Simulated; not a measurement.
# What other settings do to the phonons of Sc3B (built on the sites of a database entry of La3In)

Aim: a phonon run on Sc3B (built on the sites of a database entry of La3In) at the usual settings, then tests of other inputs against it.

Calculated with an electronic-structure code; DFT PBEsol, scalar-relativistic, plane waves, PAW.

The structure was built from a prototype and need not be the compound's stable phase.

## (1) Set-up

Symmetry: Pm-3m, No. 221, cubic system. Conventional cell: a = 4.058 Å, b = 4.058 Å, c = 4.058 Å, α = 90.00°, β = 90.00°, γ = 90.00°. Nearest to Sc lie 4 B at 2.87 Å and 8 Sc at 2.87 Å. Nearest to B lie 12 Sc at 2.87 Å. Farther neighbours are not listed.

## (2) Zone-centre response

The cell comes from relaxations at this level that are not shown. The zone centre comes first: it holds the modes that light can see, as far as symmetry allows. No field response is asked, since the mesh shows no gap.

input.yaml reads:

```yaml
crystal:
  lattice:
    - [4.0584555828, 0.0, 0.0]
    - [0.0, 4.0584555828, 0.0]
    - [0.0, 0.0, 4.0584555828]
  atoms:
    - { symbol: Sc, position: [0.0, 0.5, 0.5] }
    - { symbol: Sc, position: [0.5, 0.0, 0.5] }
    - { symbol: Sc, position: [0.5, 0.5, 0.0] }
    - { symbol: B, position: [0.0, 0.0, 0.0] }
kpoints:
  mp_grid: { grid: [10, 10, 10] }
hamiltonian:
  xc: pbesol
scf:
  occupations: { method: methfessel_paxton, width: 0.15 }
output:
  eigenvalues: true
phonons:
  method: dfpt
```

Started as:

```bash
$ dft run input.yaml --threads 8 --pin off --max-ram 14336MiB --backend cpu --events-out ev --progress --plain --runs-dir out
```

Numbers of over 12 decimals in the logs are rounded to 6 here.

The program printed:

```text
zone centre: on kpoints.mp_grid the ground state, and the responses unless they are solved on pairs of k-points, stand on 216 of the mesh's 1000 k-points, reduced under 8 symmetry operations, with k and −k counted as one. Each operation leaves every solved displacement unchanged or reverses it
Engine: dft, aarch64-unknown-linux-gnu
Pseudopotentials: kind: paw
Pseudopotential: Sc, paw, valence charge 11, recommended cutoff 420 eV (normal), Sc.paw
Pseudopotential: B, paw, valence charge 3, recommended cutoff 420 eV (normal), B.paw
Functional definition: PBEsol
  exchange = pbesol_x
  correlation = pbesol_c
Crystal: 4 atoms, lattice volume = 66.847 Å³
Basis set: ecut = 420 eV, 1309 PW (Γ), exchange–correlation on 60×60×60 points (8 copies of the dense FFT grid, shifted against one another)
Bands: 22, of which v1, the nominal top of the filled ones, is band 18 counted from 1 (17 counted from 0)
Symmetry: 48 space group operations
k-points: 216 of 1000 (irreducible under 8 space group operations)
Non-local potential: Sc, projectors of the file, l = 0: 3, l = 1: 2, l = 2: 3, l = 3: 1
Non-local potential: B, projectors of the file, l = 0: 2, l = 1: 2, l = 2: 1
PAW form: soft (Blöchl's): semilocal exchange-correlation on the pseudo side does not see the compensation charge
PAW frozen core: Sc, regenerated for the run's functional, and the local potential with it (the file was generated under x = pbe(κ = 0.804, μ = 0.219515), c = pbe(β = 0.066725))
PAW frozen core: B, regenerated for the run's functional, and the local potential with it (the file was generated under x = pbe(κ = 0.804, μ = 0.219515), c = pbe(β = 0.066725))
PAW one-centre angular grid: Sc, 590 points (default); XC on 64 Gauss nodes
PAW one-centre angular grid: B, 110 points (default); XC on 64 Gauss nodes
Initial density: superposition of atomic densities (neutral atoms: chi_scale 0, normalization atom), corrected by the library's trained network
Initial wavefunctions: pseudopotential atomic-orbital guess
Functional: x = pbesol(κ = 0.804, μ = 0.123457), c = pbesol(β = 0.046)
SCF iter   1: F=—  HF=-6485.977099 eV  |F-HF|=—  |Δ(HF+E_count)|=         —  Δρ=6.09e-3  dr2=3.47e-2  ethr=1.77e-3  ⟨swp⟩=3.9  Hψ=38174  notcnv=0
automatic band count: the SCF goes on with 26 bands, as 22 were too few: they end inside the smearing window of the response
preconditioner: auto → Kerker (q_TF=auto, 2.461 Å⁻¹)  [metal: Δε(μ)=0.017 eV  Ē_g=4.303 eV  σ=0.150 eV  W_gap=0.10  n_scr=18 (ndim 8)  ℏωp=15.7 eV  f_vac=0.000  D(μ)=5.45/eV (n_scr^D=80)]
SCF iter   2: F=—  HF=-6485.969331 eV  |F-HF|=—  |Δ(HF+E_count)|=   7.77e-3  S|Δr|=    0.00e0  Δρ=3.40e-3  dr2=1.13e-2  ethr=9.64e-5  ⟨swp⟩=1.0  Hψ=7350  notcnv=0
SCF iter   3: F=—  HF=-6485.966012 eV  |F-HF|=—  |Δ(HF+E_count)|=   3.32e-3  S|Δr|=    0.00e0  Δρ=5.87e-4  dr2=4.71e-4  ethr=3.13e-5  ⟨swp⟩=2.0  Hψ=6390  notcnv=0
SCF iter   4: F=—  HF=-6485.965861 eV  |F-HF|=—  |Δ(HF+E_count)|=   1.52e-4  S|Δr|=    0.00e0  Δρ=9.56e-5  dr2=8.13e-6  ethr=1.31e-6  ⟨swp⟩=2.1  Hψ=6182  notcnv=0
SCF iter   5: F=—  HF=-6485.965860 eV  |F-HF|=—  |Δ(HF+E_count)|=   9.86e-7  S|Δr|=    0.00e0  Δρ=2.49e-5  dr2=5.22e-7  ethr=2.26e-8  ⟨swp⟩=2.6  Hψ=8096  notcnv=0
SCF iter   6: F=—  HF=-6485.965860 eV  |F-HF|=—  |Δ(HF+E_count)|=   3.04e-7  S|Δr|=    0.00e0  Δρ=5.40e-6  dr2=2.43e-8  ethr=1.45e-9  ⟨swp⟩=2.0  Hψ=5928  notcnv=0
SCF iter   7: F=—  HF=-6485.965860 eV  |F-HF|=—  |Δ(HF+E_count)|=   3.04e-9  S|Δr|=    0.00e0  Δρ=7.99e-7  dr2=3.41e-10  ethr=6.74e-11  ⟨swp⟩=2.0  Hψ=6439  notcnv=0
SCF iter   8: F=-6485.965860 eV  HF=-6485.965860 eV  |F-HF|=0.00e0  |Δ(HF+E_count)|=  5.91e-11  S|Δr|=    0.00e0  Δρ=1.08e-7  dr2=5.75e-12  ethr=1.00e-12  ⟨swp⟩=5.8  Hψ=24789  notcnv=0
SCF 1 converged in 8 iterations: F = -6485.965860 eV  dr2 = 5.75e-12
  greatest PAW one-centre occupation: 0.998 electrons in one spin orbital (limit 2), on the Sc atom at site 2 (counted from 0), in its partial waves of l = 0
DFPT response loops at Γ: preconditioner auto → Kerker (q_TF=auto, 2.461 Å⁻¹) (partly filled bands, converged f_vac=0.000); β = 1.00, the filter's whole step (`scf.mixing.beta` (0.50) is not read by the response loops under this deck's `scf.mixing.preconditioner`; to damp them name `kerker` or `kerker_dos`, under which they read `scf.mixing.beta`, and type it under 1.00, their step now; both keys bind the ground state too); Broyden in place of MSR1
SCF converged after 8 iterations
Stability not checked: this state was not tested for a lower state beside it, because cold or Methfessel-Paxton smearing, or corrected tetrahedra, fill the levels in a way that the test cannot read (fill_not_monotonic; see scf.lower_state_search)
Free energy (F): -6485.965860 eV
Harris-Foulkes:  -6485.965860 eV  (|F-HF|=0.00e0)
Internal energy: -6485.961610 eV  (E = F + TS)
E sigma→0 (E₀):  -6485.964797 eV
Entropy (-TS):   -0.004250 eV (-1.063 meV/atom)
Fermi energy:    11.575212 eV
--- Per-component energies (eV) ---
  E_band       = -399.648511
  E_kinetic    = 833.396266
  E_local      = -2366.765213  (includes V_loc(G=0)·N_el)
  E_nonlocal   = 269.028789
  E_hartree    = 822.098575
  E_xc         = -343.067171
  E_vxc        = -425.371144  (∫ρ·V_xc dr)
  E_paw        = -2873.739182  (= ΣΔE_a)
  E_vpaw       = -354.134322  (= ΣTr[D̂ρ^β])
  E_aug_tail   = 0.000024  (compensation charges beyond the density's cutoff)
  E_ewald      = -2827.315484
  E_core_change = 0.401786  (= ΣΔE_core)
  E_smearing   = -0.004250  (= −TS)
  E_closure    = -0.000000  (closes the sum)
  Σ components = -6485.965860   (vs F -6485.965860, Δ=0.00e0)
--- Band table (eV; the first three rows and the last of 216) ---
  k-point 0: bands = [... 14 lower, 10.6359, 10.6359, 10.9213, 10.9213, 10.9213, 12.0238, 12.0238, 12.0238, ... 4 higher]
  k-point 1: bands = [... 14 lower, 10.3379, 10.7404, 10.8689, 10.8689, 10.9601, 12.0541, 12.0541, 12.1699, ... 4 higher]
  k-point 2: bands = [... 14 lower, 9.7362, 10.7297, 10.7297, 11.0400, 11.0688, 12.1794, 12.1794, 12.4797, ... 4 higher]
  k-point 215: bands = [... 14 lower, 10.1228, 10.1228, 10.4688, 10.4688, 10.4688, 12.9906, 13.1911, 13.1911, ... 4 higher]
--- Phonons (Γ-DFPT): 3 representative perturbations + reference, on 216 of 1000 k-points (Σ response iterations 9) ---
  k mesh reduced under 8 symmetry operations, with k and −k counted as one. Each operation leaves every solved displacement unchanged or reverses it
  ASR residual: 5.336e-5 → 0.000e0 eV/Å²; symmetrization residual: 1.429e-6 eV/Å²
  ASR residual per site (eV/Å²): 4.24e-5 4.24e-5 4.24e-5 5.34e-5
  Γ frequencies (cm⁻¹): 0.00 0.00 0.00 137.18 137.18 137.18 151.38 151.38 151.38 333.86 333.86 333.86
  non-analytic LO–TO correction: not included (Born effective charges unavailable; polar crystals: no LO–TO splitting at Γ)
```

Run time: 19 s. Hardware: 8 threads of Arm Neoverse V2, shared host; peak memory 1.5 GiB; 2.1 min of CPU time.

In the SCF lines HF is the Harris–Foulkes energy and dr2 the Hartree energy of the density residual, in eV; the loop may stop once dr2 is under the threshold and the program's other checks hold. Hψ counts applications of the Hamiltonian.

This step gave:

```yaml
volume_per_atom: 16.71 Å³
gap_on_the_k_mesh: 0 eV
sum_rule_residual_before_enforcement: 5.34e-5 eV/Å²
point_group: m-3m
highest_optical_mode_at_the_zone_centre_no_lo_to_term: 333.9 cm⁻¹
lowest_optical_zone_centre_mode: 137.2 cm⁻¹
```

Patterns of degenerate modes are one choice out of their space. Modes at Γ, with each element's share of the kinetic energy:

```tsv
mode	frequency (cm⁻¹)	symmetry	Sc %	B %
1	0.0	acoustic	93	7
2	0.0	acoustic	93	7
3	0.0	acoustic	93	7
4	137.2	T2u	100	0
5	137.2	T2u	100	0
6	137.2	T2u	100	0
7	151.4	T1u	19	81
8	151.4	T1u	19	81
9	151.4	T1u	19	81
10	333.9	T1u	89	11
11	333.9	T1u	89	11
12	333.9	T1u	89	11
```

Displacements in mode 6 (137.2 cm⁻¹), the largest set to 1:
```
Sc1  0.00  0.20 -0.04
Sc2  1.00  0.00  0.04
Sc3 -1.00 -0.20  0.00
B4   0.00  0.00  0.00
```

Displacements in mode 11 (333.9 cm⁻¹), the largest set to 1:
```
Sc1  1.00  0.00  0.00
Sc2 -0.40  0.00  0.00
Sc3 -0.40  0.00  0.00
B4  -0.83  0.00  0.00
```

Before it was imposed, the acoustic sum rule was missed by 5.3e-5 eV/Å². Small misses are needed for a sound result but don't prove that mesh and cutoff are converged. The lowest optical mode is real, 137 cm⁻¹.

## (3) Response at finite wavevector

Stability and thermal properties need the whole zone. Linear response on a 2×2×2 q mesh gives force constants as far as a supercell of that size would.

input.yaml, as its differences from that of step 2:

```diff
@@ -20 +20,8 @@
   method: dfpt
+  qmesh: [2, 2, 2]
+  temperatures: { t_max: 1000, t_step: 50 }
+  qpath:
+    path:
+      - [[0.0, 0.0, 0.0], [0.0, 0.5, 0.0], [0.5, 0.5, 0.0], [0.0, 0.0, 0.0], [0.5, 0.5, 0.5], [0.0, 0.5, 0.0]]
+      - [[0.5, 0.5, 0.5], [0.5, 0.5, 0.0]]
+    npoints: 10
```

The program printed:

```text
[...]
Crystal: 4 atoms, lattice volume = 66.847 Å³
Basis set: ecut = 420 eV, 1309 PW (Γ), exchange–correlation on 60×60×60 points (8 copies of the dense FFT grid, shifted against one another)
Bands: 22, of which v1, the nominal top of the filled ones, is band 18 counted from 1 (17 counted from 0)
Symmetry: 48 space group operations
k-points: 56 of 1000
[...]
SCF iter   1: F=—  HF=-6485.977052 eV  |F-HF|=—  |Δ(HF+E_count)|=         —  Δρ=6.09e-3  dr2=3.47e-2  ethr=1.77e-3  ⟨swp⟩=3.9  Hψ=9898  notcnv=0
[...]
SCF iter   8: F=-6485.965860 eV  HF=-6485.965860 eV  |F-HF|=0.00e0  |Δ(HF+E_count)|=  7.19e-11  S|Δr|=    0.00e0  Δρ=1.03e-7  dr2=4.91e-12  ethr=1.00e-12  ⟨swp⟩=5.9  Hψ=6490  notcnv=0
SCF 1 converged in 8 iterations: F = -6485.965860 eV  dr2 = 4.91e-12
[...]
iter 1 solved again at ethr=4.62e-8 eV; its pass at ethr=3.10e-3 eV (dr2=1.66e-5 eV) is discarded
SCF iter   1: F=—  HF=-6485.965860 eV  |F-HF|=—  |Δ(HF+E_count)|=         —  Δρ=1.85e-7  dr2=2.61e-11  ethr=4.62e-8  ⟨swp⟩=3.2  Hψ=7784  notcnv=0
eigensolver tolerance schedule: the retry pair's looser diagonalisation over-reported the residual by 636867.05 of it (diagonalisation noise at an unbounded share of the residual, at the tolerance the schedule requests for it); recorded, not acted on — ethr = c·dr2/N_el stays at c = 1.0e-1
[...]
SCF iter   2: F=—  HF=-6485.965860 eV  |F-HF|=—  |Δ(HF+E_count)|=   3.51e-7  S|Δr|=    0.00e0  Δρ=1.03e-7  dr2=1.01e-11  ethr=1.00e-12  ⟨swp⟩=3.1  Hψ=2917  notcnv=0
SCF iter   3: F=-6485.965860 eV  HF=-6485.965860 eV  |F-HF|=9.09e-13  |Δ(HF+E_count)|=  9.09e-13  S|Δr|=    0.00e0  Δρ=7.14e-8  dr2=4.26e-12  ethr=1.00e-12  ⟨swp⟩=2.0  Hψ=1837  notcnv=0
SCF 2 converged in 3 iterations: F = -6485.965860 eV  dr2 = 4.26e-12
phonons: the bands overlap, so this run is a metal and interpolates without the dipole-dipole term. If the crystal is really an insulator or semiconductor, its LO-TO splitting is missing
NSCF: frozen V_eff on 56 k-points
[...]
DFPT response loops at q = (0, 0, 0) (fractional): preconditioner auto → Kerker (q_TF=auto, 2.461 Å⁻¹) (partly filled bands, converged f_vac=0.000); β = 1.00, the filter's whole step (`scf.mixing.beta` (0.50) is not read by the response loops under this deck's `scf.mixing.preconditioner`; to damp them name `kerker` or `kerker_dos`, under which they read `scf.mixing.beta`, and type it under 1.00, their step now; both keys bind the ground state too); Broyden in place of MSR1
[...]
SCF converged after 8 iterations
[...]
Free energy (F): -6485.965860 eV
[...]
Internal energy: -6485.961610 eV  (E = F + TS)
E sigma→0 (E₀):  -6485.964797 eV
Entropy (-TS):   -0.004250 eV (-1.063 meV/atom)
Fermi energy:    11.575212 eV
[...]
--- Band table (eV; the first three rows and the last of 56) ---
  k-point 0: bands = [... 14 lower, 10.6359, 10.6359, 10.9213, 10.9213, 10.9213, 12.0238, 12.0238, 12.0238, ... 4 higher]
  k-point 1: bands = [... 14 lower, 10.3379, 10.7404, 10.8689, 10.8689, 10.9601, 12.0541, 12.0541, 12.1699, ... 4 higher]
  k-point 2: bands = [... 14 lower, 9.7362, 10.7297, 10.7297, 11.0400, 11.0688, 12.1794, 12.1794, 12.4797, ... 4 higher]
  k-point 55: bands = [... 14 lower, 10.1228, 10.1228, 10.4688, 10.4688, 10.4688, 12.9906, 13.1911, 13.1911, ... 4 higher]
--- Phonons (Γ-DFPT): 3 representative perturbations + reference (Σ response iterations 9) ---
  ASR residual: 4.621e-5 → 0.000e0 eV/Å²; symmetrization residual: 1.427e-6 eV/Å²
  ASR residual per site (eV/Å²): 4.20e-5 4.20e-5 4.20e-5 4.62e-5
[...]
--- Phonons (arbitrary-q DFPT): 4 irreducible q on the 2×2×2 mesh ---
  q = [0.0000, 0.0000, 0.0000] (star 1, of the zone-centre solve; hermiticity 2.29e-7, symmetrization 7.84e-13): -0.00 0.00 0.00 137.18 137.18 137.18 151.38 151.38 151.38 333.86 333.86 333.86
  q = [0.0000, 0.0000, -0.5000] (star 3, 7 solved perturbations in 1332 linear systems a pass and spin channel, the states on 216 of 1000 k-point pairs; hermiticity 3.85e-7, symmetrization 5.44e-13): -90.74 82.86 82.86 131.65 131.65 167.33 204.18 204.18 216.04 235.45 235.45 278.52
[...]
sum rule: each row above includes the acoustic sum rule's correction from the zone centre's row sums; it moved no ω² by more than (1.08 cm⁻¹)²
  mesh force constants: q→R imaginary residual 2.86e-18; ASR residual 4.621e-5 → 0.000e0 eV/Å²; symmetrization residual 3.553e-15 eV/Å²
  interpolated dispersion: 62 rows × 12 modes
  density of states and harmonic sums: on the 16×16×16 q-mesh, interpolated from the force constants of a 2×2×2 supercell (no non-analytic term)
  largest difference from the sums on the solved wave vectors: F 1.36e-1 eV, S 1.73e-4 and C_V 4.78e-5 eV/K
  zero-point energy: 0.125425 eV/cell   skipped modes (ω ≤ 0): 186, of them read as no rigid motion or as one in doubt: 183 (1.060e0 modes/cell left out, lowest -90.74 cm⁻¹)   left out of the sums: 8.84e-2 of the cell's modes: C_V's classical limit lies that fraction below 3 k_B per atom; for a crystal, a wire or a layer, F and S can be off by more, and a phonons.interpolated_qmesh denser along its periods is the remedy for the sampling
```

It took 79 s on 8 threads; peak memory 1.3 GiB.

This step gave:

- sum-rule residual before enforcement: 4.62e-5 eV/Å²
- lowest frequency on the path: -90.74 cm⁻¹
- highest frequency on the path or at a solved wavevector: 368.9 cm⁻¹
- lowest mode on the q mesh (acoustic modes at Γ apart): -90.74 cm⁻¹

Frequencies (cm⁻¹) solved at each irreducible wavevector; negative means imaginary. Frequencies by wavevector, by row:

```tsv
q in reciprocal lattice units	star	mode 1	mode 2	mode 3	mode 4	mode 10	mode 11	mode 12
0 0 0	1	0	0	0	137.2	333.9	333.9	333.9
0 0 -0.5	3	-90.7	82.9	82.9	131.7	235.4	235.4	278.5
0 -0.5 -0.5	3	-80.6	114.5	114.5	132.9	271.2	271.2	295.5
-0.5 -0.5 -0.5	1	-78.9	-78.9	-78.9	133.7	311.8	311.8	368.9
```

Symmetry leaves 4 wavevectors to solve. The lowest mode among them, the acoustic zeros apart, lies at q = (0, 0, -0.5) and is imaginary, 90.7i cm⁻¹, so the energy falls along it.

(Part 1 of 2 ends here.)

[Logs are printed without paths, hosts, clocks, repeated set-up lines and the standing remarks that a program may print on its own settings, such as how far it seeks lower states.]

[Hosts, paths, dates, database ids (printed as entryN), source tags and the programs' standing remarks are cut or masked in the printed files.]
